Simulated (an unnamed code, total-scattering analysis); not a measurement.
**From S(Q) to neighbour shells**

The sample: aqueous ZnCl2 (30 H2O, 2 Zn2+ and 4 Cl-; O 31.2, H 62.5, Zn 2.1, Cl 4.2 atom %) at 380 K, fixed volume (mean pressure 0.6 GPa), ρ₀ = 0.0946 Å⁻³. The data come from ab initio molecular dynamics with the unnamed code (revPBE-D3(BJ), plane waves, PAW default files, Langevin thermostat, no spin, fixed volume, H with the mass of D). The average runs over 0.47 ps of 96 atoms, so shells between rare elements are rough. Mean temperature 397 K, largest m.s.d. 1.16 Å², energy drift -2 meV an atom (last third less first, no steady trend), Langevin friction 10 ps⁻¹; the first quarter of the run is discarded. Preparation: last frame of a classical run of this cell, a melt at this density, then 0.3 ps at 380 K with a cheaper basis and a friction of 10 ps⁻¹ (mean temperature of the first stage 391 K), too short to forget the start in full. So short a stretch relaxes bonds and nearest shells but still remembers its start. It is a liquid as far as so short a run tells.

The totals are in Faber–Ziman form. Below 4 Å⁻¹ the partials are summed on the cell's own reciprocal vectors (from 0.62 Å⁻¹) and folded with a Gaussian of σ = 0.14 Å⁻¹; above it they are transforms of g(r) out to 6.8 Å, tapered over the last 40 %. The fold lowers sharp peaks, and with so few vectors their positions are good to about 0.1 Å⁻¹. X-rays take neutral-atom form factors, neutrons coherent lengths (O 5.8037, H 6.6681, Zn 5.68, Cl 9.5792 fm). Hydrogen is taken as deuterium. G(r) = 4πrρ₀[g(r) − 1] carries the resolution of a Lorch-windowed transform up to 20 Å⁻¹. The patterns are simulated, not measured. The cell is small: beyond half the box only the part of each shell inside it is counted, and low-Q values rest on few vectors.

```tsv
Q (Å⁻¹)	X-ray	neutron
0.6	0.10	0.31
0.9	-0.04	0.25
1.2	-0.18	0.31
1.5	0.11	0.59
1.8	0.38	1.40
2.1	0.51	1.63
2.4	1.21	1.63
2.7	1.52	1.27
3.0	1.14	0.81
3.3	1.34	0.81
3.6	1.19	0.84
3.9	1.06	0.85
4.2	0.95	0.85
4.5	0.89	0.81
4.8	0.73	0.80
5.1	0.58	0.82
5.4	0.71	0.87
5.7	1.07	0.91
6.0	1.33	0.94
6.3	1.35	0.97
6.6	1.20	1.01
6.9	0.96	1.03
7.2	0.76	1.05
7.5	0.76	1.08
7.8	0.92	1.12
8.1	1.03	1.15
8.4	1.04	1.15
8.7	1.07	1.13
9.0	1.13	1.10
9.3	1.10	1.07
9.6	0.99	1.03
9.9	0.92	0.97
10.2	0.93	0.92
10.5	0.96	0.89
10.8	0.97	0.87
11.1	0.98	0.87
11.4	1.02	0.88
11.7	1.05	0.91
12.0	1.06	0.94
```

G(r):

X-ray, r (Å) and value: 0.6 -0.41, 0.7 -0.41, 0.8 -0.39, 0.9 -0.38, 1.0 -0.46, 1.1 -0.64, 1.2 -0.88, 1.3 -1.12, 1.4 -1.37, 1.5 -1.59, 1.6 -1.78, 1.7 -2.05, 1.8 -2.31, 1.9 -2.13, 2.0 -1.08, 2.1 0.62, 2.2 2.32, 2.3 3.09, 2.4 2.28, 2.5 0.55, 2.6 -0.80, 2.7 -1.18, 2.8 -0.90, 2.9 -0.39, 3.0 0.31, 3.1 1.06, 3.2 1.52, 3.3 1.54, 3.4 1.06, 3.5 0.30, 3.6 -0.38, 3.7 -0.72, 3.8 -0.83, 3.9 -0.83, 4.0 -0.60, 4.1 -0.13, 4.2 0.33, 4.3 0.53, 4.4 0.31, 4.5 -0.12, 4.6 -0.34, 4.7 -0.15, 4.8 0.21, 4.9 0.35, 5.0 0.15, 5.1 -0.16, 5.2 -0.36, 5.3 -0.31, 5.4 0.04, 5.5 0.59, 5.6 1.17, 5.7 1.44, 5.8 1.16, 5.9 0.49, 6.0 -0.17

neutron, r (Å) and value: 0.6 -0.76, 0.7 -0.92, 0.8 0.20, 0.9 2.25, 1.0 2.96, 1.1 1.37, 1.2 -0.82, 1.3 -1.57, 1.4 -0.95, 1.5 -0.30, 1.6 -0.30, 1.7 -0.77, 1.8 -1.25, 1.9 -1.41, 2.0 -1.23, 2.1 -1.00, 2.2 -0.84, 2.3 -0.73, 2.4 -0.68, 2.5 -0.63, 2.6 -0.49, 2.7 -0.29, 2.8 -0.11, 2.9 0.09, 3.0 0.35, 3.1 0.59, 3.2 0.76, 3.3 0.87, 3.4 0.92, 3.5 0.89, 3.6 0.78, 3.7 0.65, 3.8 0.53, 3.9 0.43, 4.0 0.31, 4.1 0.15, 4.2 -0.02, 4.3 -0.15, 4.4 -0.21, 4.5 -0.23, 4.6 -0.22, 4.7 -0.19, 4.8 -0.14, 4.9 -0.10, 5.0 -0.12, 5.1 -0.14, 5.2 -0.08, 5.3 0.01, 5.4 0.06, 5.5 0.06, 5.6 0.08, 5.7 0.11, 5.8 0.12, 5.9 0.11, 6.0 0.10

**Question.** Which pairs make the maxima of G(r) below 4.5 Å, and what can the data say of the number of neighbours?

Each pair enters with the weight ci cj fi fj (2 − δij)/⟨f⟩², taking f = Z for X-rays at Q = 0: H–H 0.02 / 0.41; O–H 0.16 / 0.36; O–O 0.31 / 0.08; O–Cl 0.18 / 0.03; O–Zn 0.16 / 0.01; H–Cl 0.04 / 0.08; Zn–Cl 0.04 / 0.00; H–Zn 0.04 / 0.02 (X-ray / neutron).

| radiation | maximum (Å) | G (Å⁻²) | pairs that make it (share of the curvature of G, each pair at the same resolution) |
| --- | --- | --- | --- |
| X-ray | 2.30 | 3.09 | Zn–Cl 86 %, O–Zn 13 % |
| X-ray | 3.25 | 1.59 | O–Cl 88 % |
| X-ray | 4.30 | 0.53 | Zn–Cl 61 %, O–Cl 13 % |
| neutron | 0.98 | 3.07 | O–H 100 % |
| neutron | 1.55 | -0.22 | H–H 100 % |
| neutron | 3.41 | 0.92 | O–H 66 %, O–Cl 28 % |

The first neutron peak is mostly one pair, so its area estimates the neighbours: ∫ r [G + 4πρ₀r] dr from 0.53 to 1.26 Å is 1.15, and times c(H)/weight = 0.625/0.358 gives 2.0 H around each O; the count from the coordinates is 2.00.

From the coordinates:

| pair | first peak (Å) | g there | first minimum (Å) | g there | neighbours | kind |
| --- | --- | --- | --- | --- | --- | --- |
| O–H | 0.98 | 29.0 | 1.26 | 0.00 | 2.0 H per O, 1.0 O per H | within molecules |
| H–H | 1.55 | 3.4 | 1.82 | 0.14 | 1.0 | within molecules |
| O–Zn | 2.10 | 8.5 | 2.68 | 0.02 | 0.3 Zn per O, 4.5 O per Zn | between molecules |
| H–Cl | 2.28 | 2.0 | 2.88 | 0.61 | 0.3 Cl per H, 4.7 H per Cl | between molecules |
| Zn–Cl | 2.33 | 27.2 | 2.98 | 0.00 | 1.5 Cl per Zn, 0.8 Zn per Cl | between molecules |
| O–O | 2.73 | 2.3 | 3.58 | 0.97 | 5.3 | between molecules |
| O–Cl | 3.22 | 4.2 | 4.02 | 0.44 | 1.1 Cl per O, 8.5 O per Cl | between molecules |

Distances within molecules give the sharpest pair functions, and with hydrogen they rule the neutron S(Q) at high Q: O–H 0.98 Å and H–H 1.55 Å (first peaks only). Between molecules or ions, shells with a clear end include O–Zn at 2.10 Å (0.3 Zn per O, 4.5 O per Zn) and Zn–Cl at 2.33 Å (1.5 Cl per Zn, 0.8 Zn per Cl). Zn holds 4.5 O and 1.5 Cl in its first shell, 6.0 in all; contact pairs exchange slowly and may come from the start. On the last frame 80 % of the H on O, N or F point at an acceptor of another molecule or at an anion within hydrogen-bond range (2.35 Å to O, N, F; 2.85 Å to Cl, Br, I).

Measured cost of this study's runs, whether or not they are used above (unnamed code, revPBE-D3(BJ), ZnH30Cl2O15, 96 atoms, k-mesh 1×1×1), all on 4 threads of Arm Neoverse V1, shared host:

| run | cutoff | wall time |
| --- | --- | --- |
| dynamics stopped short of 324 steps | 320 eV | 17 min |
| dynamics of 630 steps | 420 eV | 52 min |

[Logs are printed without paths, hosts, clocks, repeated set-up lines and the standing remarks that a program may print on its own settings, such as how far it seeks lower states.]
